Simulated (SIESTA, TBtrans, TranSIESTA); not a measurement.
# 2 layers of Au in Li(100), on the host's in-plane sites (relaxed at zero bias, lead layers held): electron transport

Which level of theory is enough for the transmission of 2 layers of Au in Li(100), on the host's in-plane sites (relaxed at zero bias, lead layers held)? The current runs along the third cell vector; the first and last atoms are layers of the leads.

Calculated with SIESTA 5.4.2, TranSIESTA 5.4.2 and TBtrans 5.4.2; PBE, numerical atomic orbitals (DZP), PseudoDojo norm-conserving files converted to PSML; other levels are named step by step, in the first sound run; inputs show where later runs differ.

## Step 1: Set-up

The cell holds 14 atoms: 12 Li and 2 Au. Its edges and angles: a = 3.440 Å, b = 3.440 Å, c = 23.704 Å, α = 90.0°, β = 90.0°, γ = 90.0°. Regions: left electrode layer, 4 atoms (4 Li); scattering region, 6 atoms (4 Li and 2 Au); right electrode layer, 4 atoms (4 Li). The structure's axis is c.

## Step 2: Relaxation with the leads held

The cell was put together by a script, and a conductance hangs on how the channel binds, so the channel relaxes first, in a cell of fixed length. The input lists the atoms that are held; the electrode layers are among them, since they must match the electrode run.

Contents of RELAX.fdf:

```
SystemLabel RELAX
NumberOfAtoms 14
NumberOfSpecies 2
%block ChemicalSpeciesLabel
  1 3 Li
  2 79 Au
%endblock ChemicalSpeciesLabel
LatticeConstant 1.0 Ang
%block LatticeVectors
  3.440000 0.000000 0.000000
  0.000000 3.440000 0.000000
  0.000000 0.000000 23.703806
%endblock LatticeVectors
AtomicCoordinatesFormat Ang
%block AtomicCoordinatesAndAtomicSpecies
  0.000000 0.000000 0.860000 1
  1.720000 1.720000 2.580000 1
  0.000000 0.000000 4.300000 1
  1.720000 1.720000 6.020000 1
  0.000000 0.000000 7.740000 1
  1.720000 1.720000 9.460000 1
  0.000000 0.000000 11.085952 2
  1.720000 1.720000 12.617855 2
  0.000000 0.000000 14.243806 1
  1.720000 1.720000 15.963806 1
  0.000000 0.000000 17.683806 1
  1.720000 1.720000 19.403806 1
  0.000000 0.000000 21.123806 1
  1.720000 1.720000 22.843806 1
%endblock AtomicCoordinatesAndAtomicSpecies
XC.Functional GGA
XC.Authors PBE
PAO.BasisSize DZP
PAO.EnergyShift 0.01 Ry
PAO.SplitNorm 0.15
Mesh.Cutoff 300 Ry
ElectronicTemperature 800 K
Spin non-polarized
MaxSCFIterations 100
SCF.MustConverge false
SCF.DM.Tolerance 0.0002
SCF.H.Tolerance 0.002 eV
SCF.Mixer.Method Pulay
SCF.Mixer.Weight 0.05
SCF.Mixer.History 10
WriteMullikenPop 1
PAO.Polarization.NonPerturbative true
%block kgrid.MonkhorstPack
  8 0 0 0.0
  0 8 0 0.0
  0 0 2 0.0
%endblock kgrid.MonkhorstPack
Diag.ParallelOverK true
MD.TypeOfRun Broyden
MD.Steps 40
MD.MaxForceTol 0.05 eV/Ang
MD.MaxDispl 0.15 Ang
Geometry.Must.Converge false
WriteForces true
WriteMDXmol true
%block Geometry.Constraints
  atom [1 -- 4]
  atom [11 -- 14]
%endblock Geometry.Constraints
```

Run with:

```
$ OMP_NUM_THREADS=1 mpirun -n 4 siesta RELAX.fdf > relax.out
```

The log of the run:

```text
[set-up: chosen lines alone; mixer, timer, moment and ruler lines and repeats of a warning are left out throughout]
                           *  WELCOME TO SIESTA  *
reinit: Reading from file RELAX.fdf
reinit: System Label: RELAX
Semicore shell(s) with  2 electrons included in the valence for Li
Semicore shell(s) with  8 electrons included in the valence for Au
%block PAO.Basis                 # Define Basis set
# WARNING: This information might be incomplete!
Li                    3                    # Species label, number of l-shells
 n=1   0   1                         # n, l, Nzeta
   2.447
   1.000
 n=2   0   2                         # n, l, Nzeta
   8.986      6.783
   1.000      1.000
 n=2   1   1                         # n, l, Nzeta
   8.986
   1.000
Au                    5                    # Species label, number of l-shells
 n=5   0   1                         # n, l, Nzeta
   2.437
   1.000
 n=6   0   2                         # n, l, Nzeta
   6.130      4.444
   1.000      1.000
 n=5   1   1                         # n, l, Nzeta
   2.867
   1.000
 n=6   1   1                         # n, l, Nzeta
   6.130
   1.000
 n=5   2   2                         # n, l, Nzeta
   4.668      3.122
   1.000      1.000
%endblock PAO.Basis
siesta: System type = bulk
initatomlists: Number of atoms, orbitals, and projectors:     14   110   146
redata: Spin configuration                          = none
redata: Mesh Cutoff                                 =   300.0000 Ry
redata: Max. number of SCF Iter                     =      100
Total number of electrons:    74.000000
siesta: k-grid: Number of k-points = 77
  [ 1 -- 4 ]
  [ 11 -- 14 ]
                        Begin Broyden opt. move =      0
Attempting to read DM from file... Failed...
InitMesh: MESH = 36 x 36 x 250 = 324000
InitMesh: Mesh cutoff (required, used) =   300.000   302.684 Ry
[...]
iscf     Eharris(eV)        E_KS(eV)     FreeEng(eV)     dDmax    Ef(eV) dHmax(eV)
   scf:    1    -4835.193524    -8571.831620    -8571.963807  1.211595 -3.847739324.569177
   scf:    2    -3988.599961    -9151.209570    -9151.231600  5.179515 -8.609939235.307114
   scf:    3   -10229.558647    -9748.515052    -9748.600975  3.567311 -5.474128157.239606
   scf:    4    -8583.330278    -9211.981779    -9212.010618  3.377723 -8.909272226.791360
   scf:    5    12163.069300    -4485.548912    -4485.660058  9.086778 -6.849891485.496764
   scf:    6     9866.320986     2063.746821     2063.566391 11.690540 -4.986172727.280619
   scf:    7     2656.849153     2349.937763     2349.756615  2.373893 -4.369440747.050905
   scf:    8   -13902.184249    -9907.677400    -9907.755395 16.229034 -5.739232136.961806
   scf:    9   -10062.527297   -10347.438044   -10347.515175  0.339929 -5.381460 40.378333
   scf:   10   -10335.367863   -10342.854739   -10342.934547  0.049594 -5.372379 48.557083
   scf:   11   -10071.359351   -10255.425399   -10255.510930  0.697856 -5.204103 78.317790
   scf:   12    -9673.942571    -9995.483086    -9995.544842  0.232603 -5.393506126.381898
[... 402 or more further cycles, with the geometry moves between them ...]
   scf:   15   -10414.583737   -10414.583736   -10414.665439  0.000020 -5.513035  0.001677
SCF Convergence by DM+H criterion
max |DM_out - DM_in|         :     0.0000203531
max |H_out - H_in|      (eV) :     0.0016770005
SCF cycle converged after 15 iterations
[...]
siesta: E_KS(eV) =           -10414.5837
[...]
Max    0.062466    constrained
[...]
Begin Broyden opt. move =     20
[...]
InitMesh: MESH = 36 x 36 x 250 = 324000
InitMesh: Mesh cutoff (required, used) =   300.000   302.684 Ry
[...]
iscf     Eharris(eV)        E_KS(eV)     FreeEng(eV)     dDmax    Ef(eV) dHmax(eV)
   scf:    1   -10414.665203   -10414.573886   -10414.654988  0.012649 -5.516753  0.641752
   scf:    2   -10367.676232   -10399.075984   -10399.149304  0.046411 -5.488547 24.954301
   scf:    3   -10415.068872   -10414.584612   -10414.665534  0.045278 -5.515006  0.222098
   scf:    4   -10414.584596   -10414.585186   -10414.666241  0.002848 -5.515484  0.075760
   scf:    5   -10414.583064   -10414.584919   -10414.665888  0.000738 -5.514807  0.165608
   scf:    6   -10414.585786   -10414.585491   -10414.666499  0.000325 -5.515041  0.056802
   scf:    7   -10414.579689   -10414.583831   -10414.664943  0.000936 -5.515725  0.267487
   scf:    8   -10414.586171   -10414.585478   -10414.666516  0.000481 -5.515207  0.062736
   scf:    9   -10414.585624   -10414.585578   -10414.666602  0.000243 -5.515048  0.014930
mix: Pulay -- inversion failed, > SVD [rank/size] 4 / 8
   scf:   10   -10414.585590   -10414.585587   -10414.666607  0.000037 -5.515009  0.002681
   scf:   11   -10414.585586   -10414.585586   -10414.666608  0.000003 -5.515008  0.001960
SCF Convergence by DM+H criterion
max |DM_out - DM_in|         :     0.0000029123
max |H_out - H_in|      (eV) :     0.0019595529
SCF cycle converged after 11 iterations
[...]
siesta: E_KS(eV) =           -10414.5856
[...]
Max    0.008842    constrained
[...]
outcoor: Relaxed atomic coordinates (Ang):
[...]
siesta: Final energy (eV):
siesta:  Band Struct. =   -2735.217139
siesta:       Kinetic =    4011.432185
siesta:       Hartree =   14968.545201
siesta:         Edftu =       0.000000
siesta:       Eso     =       0.000000
siesta:    Ext. field =       0.000000
siesta:         Exch. =   -1849.877513
siesta:         Corr. =    -111.844945
siesta:     Bulk bias =       0.000000
siesta:   Exch.-corr. =   -1961.722458
siesta:  Ion-electron =  -34966.485154
siesta:       Ion-ion =    7533.644640
siesta:       Ekinion =       0.000000
siesta: D3 dispersion =       0.000000
siesta:         Total =  -10414.585586
siesta:         Fermi =      -5.515008
siesta: Atomic forces (eV/Ang):
siesta:      1   -0.000000   -0.000000   -0.012444
siesta:      2   -0.000000    0.000000    0.027802
siesta:      3    0.000000    0.000000   -0.006796
siesta:      4    0.000000    0.000000    0.182459
siesta:      5   -0.000000   -0.000000    0.003136
siesta:      6   -0.000001    0.000000   -0.001829
siesta:      7    0.000000    0.000000    0.008735
siesta:      8    0.000000   -0.000001   -0.008842
siesta:      9   -0.000001    0.000000    0.001773
siesta:     10    0.000001   -0.000000   -0.003157
siesta:     11   -0.000000    0.000000   -0.182437
siesta:     12    0.000000   -0.000000    0.006793
siesta:     13    0.000000   -0.000000   -0.027800
siesta:     14   -0.000000   -0.000000    0.012444
siesta: ----------------------------------------
siesta:    Tot   -0.000001   -0.000000   -0.000162
[...]
WARNING: BASIS_ENTHALPY and BASIS_HARRIS_ENTHALPY files are deprecated. They will be removed in future releases.
[...]
Mulliken Atomic Populations:
Atom #   charge [q] valence [e]  Species
     1     0.004013    2.995987  Li
     2     0.005634    2.994366  Li
     3    -0.005714    3.005714  Li
     4     0.013443    2.986557  Li
     5     0.108138    2.891862  Li
     6    -0.527360    3.527360  Li
     7     0.401840   18.598160  Au
     8     0.401840   18.598160  Au
     9    -0.527347    3.527347  Li
    10     0.108134    2.891866  Li
    11     0.013446    2.986554  Li
    12    -0.005713    3.005713  Li
    13     0.005633    2.994367  Li
    14     0.004012    2.995988  Li
--------------------
 Total    -0.000000
[...]
Job completed
Job completed
```

Elapsed: 5.9 min, on 4 MPI ranks of Arm Neoverse V2, shared host; peak memory 0.94 GiB.

Relaxation path:

| step | energy less that of the first step (eV) |
| --- | --- |
| 1 | 0.0000 |
| 2 | -0.0358 |
| 3 | -0.2868 |
| 4 | -0.3842 |
| 5 | -0.3379 |
| 6 | -0.1129 |
| 7 | -0.0917 |
| 8 | 0.2472 |
| 9 | -0.1656 |
| 10 | -0.2915 |
| 11 | -0.3924 |
| 12 | -0.3219 |
| 13 | -0.3879 |
| 14 | -0.3305 |
| 15 | -0.4828 |
| 16 | -0.3710 |
| 17 | -0.2566 |
| 18 | -0.5100 |
| 19 | -0.5195 |
| 20 | -0.5216 |

The atoms that moved most (Å):

| atom | dx | dy | dz | length |
| --- | --- | --- | --- | --- |
| Li6 | 0.000 | 0.000 | 0.464 | 0.464 |
| Li9 | 0.000 | 0.000 | -0.464 | 0.464 |
| Li5 | 0.000 | 0.000 | 0.392 | 0.392 |
| Li10 | 0.000 | 0.000 | -0.392 | 0.392 |
| Au8 | 0.000 | 0.000 | 0.095 | 0.095 |
| Au7 | 0.000 | 0.000 | -0.095 | 0.095 |

The relaxed structure:

```xyz
14
Lattice="3.4400 0.0000 0.0000 0.0000 3.4400 0.0000 0.0000 0.0000 23.7038" Properties=species:S:1:pos:R:3 pbc="T T T"
Li    0.0000    0.0000    0.8600
Li    1.7200    1.7200    2.5800
Li    0.0000    0.0000    4.3000
Li    1.7200    1.7200    6.0200
Li    0.0000    0.0000    8.1317
Li    1.7200    1.7200    9.9241
Au    0.0000    0.0000   10.9913
Au    1.7200    1.7200   12.7126
Li    0.0000    0.0000   13.7797
Li    1.7200    1.7200   15.5721
Li    0.0000    0.0000   17.6838
Li    1.7200    1.7200   19.4038
Li    0.0000    0.0000   21.1238
Li    1.7200    1.7200   22.8438
```

Numbers from this step:

| Item | Value |
| --- | --- |
| free energy | -10414.6666 eV |
| Fermi energy | -5.515 eV |
| orbitals | 110 |
| largest force component on a free atom | 0.008842 eV/Å |
| geometry steps | 21 |

The path lists 20 of the run's 21 geometries; the energy of the last one is missing from the table. From the first geometry to the last the energy changes by -0.523 eV.

## Step 3: The electrode

This step: PBE, numerical atomic orbitals (DZP), PseudoDojo norm-conserving files converted to PSML; periodic bulk run (SIESTA 5.4.2).

System of this step: principal layer of the lead. The cell holds 4 atoms: 4 Li. Its edges and angles: a = 3.440 Å, b = 3.440 Å, c = 6.880 Å, α = 90.0°, β = 90.0°, γ = 90.0°. The structure's axis is c.

The half-infinite leads enter through self-energies, which come from the Hamiltonian of one bulk principal layer. This run also gives the lead's Fermi level, to which the junction is matched.

Contents of ELEC.fdf:

```
SystemLabel ELEC
NumberOfAtoms 4
NumberOfSpecies 2
%block ChemicalSpeciesLabel
  1 3 Li
  2 79 Au
%endblock ChemicalSpeciesLabel
LatticeConstant 1.0 Ang
%block LatticeVectors
  3.440000 0.000000 0.000000
  0.000000 3.440000 0.000000
  0.000000 0.000000 6.880000
%endblock LatticeVectors
AtomicCoordinatesFormat Ang
%block AtomicCoordinatesAndAtomicSpecies
  0.000000 0.000000 0.860000 1
  1.720000 1.720000 2.580000 1
  0.000000 0.000000 4.300000 1
  1.720000 1.720000 6.020000 1
%endblock AtomicCoordinatesAndAtomicSpecies
XC.Functional GGA
XC.Authors PBE
PAO.BasisSize DZP
PAO.EnergyShift 0.01 Ry
PAO.SplitNorm 0.15
Mesh.Cutoff 300 Ry
ElectronicTemperature 300 K
Spin non-polarized
MaxSCFIterations 200
SCF.MustConverge true
SCF.DM.Tolerance 0.0001
SCF.H.Tolerance 0.001 eV
SCF.Mixer.Method Pulay
SCF.Mixer.Weight 0.05
SCF.Mixer.History 10
WriteMullikenPop 1
PAO.Polarization.NonPerturbative true
%block kgrid.MonkhorstPack
  8 0 0 0.0
  0 8 0 0.0
  0 0 14 0.0
%endblock kgrid.MonkhorstPack
Diag.ParallelOverK true
TS.HS.Save true
TS.DE.Save true
```

Run with:

```
$ OMP_NUM_THREADS=1 mpirun -n 4 siesta ELEC.fdf > dzp.lead.out
```

The log of the run:

```text
[set-up: chosen lines alone; mixer, timer, moment and ruler lines and repeats of a warning are left out throughout]
                           *  WELCOME TO SIESTA  *
reinit: Reading from file ELEC.fdf
reinit: System Label: ELEC
Semicore shell(s) with  2 electrons included in the valence for Li
Semicore shell(s) with  8 electrons included in the valence for Au
%block PAO.Basis                 # Define Basis set
# WARNING: This information might be incomplete!
Li                    3                    # Species label, number of l-shells
 n=1   0   1                         # n, l, Nzeta
   2.447
   1.000
 n=2   0   2                         # n, l, Nzeta
   8.986      6.783
   1.000      1.000
 n=2   1   1                         # n, l, Nzeta
   8.986
   1.000
Au                    5                    # Species label, number of l-shells
 n=5   0   1                         # n, l, Nzeta
   2.437
   1.000
 n=6   0   2                         # n, l, Nzeta
   6.130      4.444
   1.000      1.000
 n=5   1   1                         # n, l, Nzeta
   2.867
   1.000
 n=6   1   1                         # n, l, Nzeta
   6.130
   1.000
 n=5   2   2                         # n, l, Nzeta
   4.668      3.122
   1.000      1.000
%endblock PAO.Basis
siesta: System type = bulk
initatomlists: Number of atoms, orbitals, and projectors:      4    24    32
redata: Spin configuration                          = none
redata: Mesh Cutoff                                 =   300.0000 Ry
redata: Max. number of SCF Iter                     =      200
Total number of electrons:    12.000000
siesta: k-grid: Number of k-points = 488
Attempting to read DM from file... Failed...
InitMesh: MESH = 36 x 36 x 72 = 93312
InitMesh: Mesh cutoff (required, used) =   300.000   302.684 Ry
[...]
iscf     Eharris(eV)        E_KS(eV)     FreeEng(eV)     dDmax    Ef(eV) dHmax(eV)
   scf:    1     -775.503993     -783.424297     -783.428122  0.734525 -6.026733  0.392562
   scf:    2     -783.424451     -783.424374     -783.428200  0.000375 -6.027466  0.371778
   scf:    3     -783.425646     -783.425030     -783.428878  0.006798 -6.040591  0.000375
   scf:    4     -783.425029     -783.425029     -783.428878  0.000157 -6.040906  0.001675
   scf:    5     -783.425030     -783.425030     -783.428878  0.000037 -6.040877  0.000241
SCF Convergence by DM+H criterion
max |DM_out - DM_in|         :     0.0000366304
max |H_out - H_in|      (eV) :     0.0002410215
SCF cycle converged after 5 iterations
[...]
siesta: E_KS(eV) =             -783.4250
[...]
Max    0.000000    constrained
[...]
siesta: Final energy (eV):
siesta:  Band Struct. =    -450.818310
siesta:       Kinetic =     568.388600
siesta:       Hartree =     195.345214
siesta:         Edftu =       0.000000
siesta:       Eso     =       0.000000
siesta:    Ext. field =       0.000000
siesta:         Exch. =    -171.618235
siesta:         Corr. =     -10.050564
siesta:     Bulk bias =       0.000000
siesta:   Exch.-corr. =    -181.668799
siesta:  Ion-electron =   -1176.336244
siesta:       Ion-ion =    -189.153801
siesta:       Ekinion =       0.000000
siesta: D3 dispersion =       0.000000
siesta:         Total =    -783.425030
siesta:         Fermi =      -6.040877
[...]
WARNING: BASIS_ENTHALPY and BASIS_HARRIS_ENTHALPY files are deprecated. They will be removed in future releases.
[...]
Mulliken Atomic Populations:
Atom #   charge [q] valence [e]  Species
     1     0.000000    3.000000  Li
     2    -0.000000    3.000000  Li
     3     0.000000    3.000000  Li
     4    -0.000000    3.000000  Li
--------------------
 Total     0.000000
[...]
Job completed
Job completed
```

It took 3.4 s on 4 MPI ranks; peak memory 0.7 GiB.

This step gave:

- free energy: -783.4289 eV
- Fermi energy: -6.041 eV
- orbitals: 24
- largest coupling past the next principal layer: 0.002195 eV

SIESTA lists orbital radii in bohr. The longest on the lead's atoms, 8.99 bohr, is 4.76 Å, so two such orbitals overlap up to 9.51 Å; the nearest atoms of layers two apart are 8.94 Å apart. The projectors of the pseudopotentials let the Hamiltonian reach a little farther than the overlap.

A principal layer may touch only the next one. The stored Hamiltonian's elements past the next layer are 0.0022 eV at most, small enough to leave out.

(Continued in part 2 of 4.)

[Logs are printed without paths, hosts, clocks, repeated set-up lines and the standing remarks that a program may print on its own settings, such as how far it seeks lower states.]

[Hosts, paths, dates, database ids (printed as entryN), source tags and the programs' standing remarks are cut or masked in the printed files.]

[The hand estimate by Mott's formula is printed only where it lies within 25 % of the full integral.]
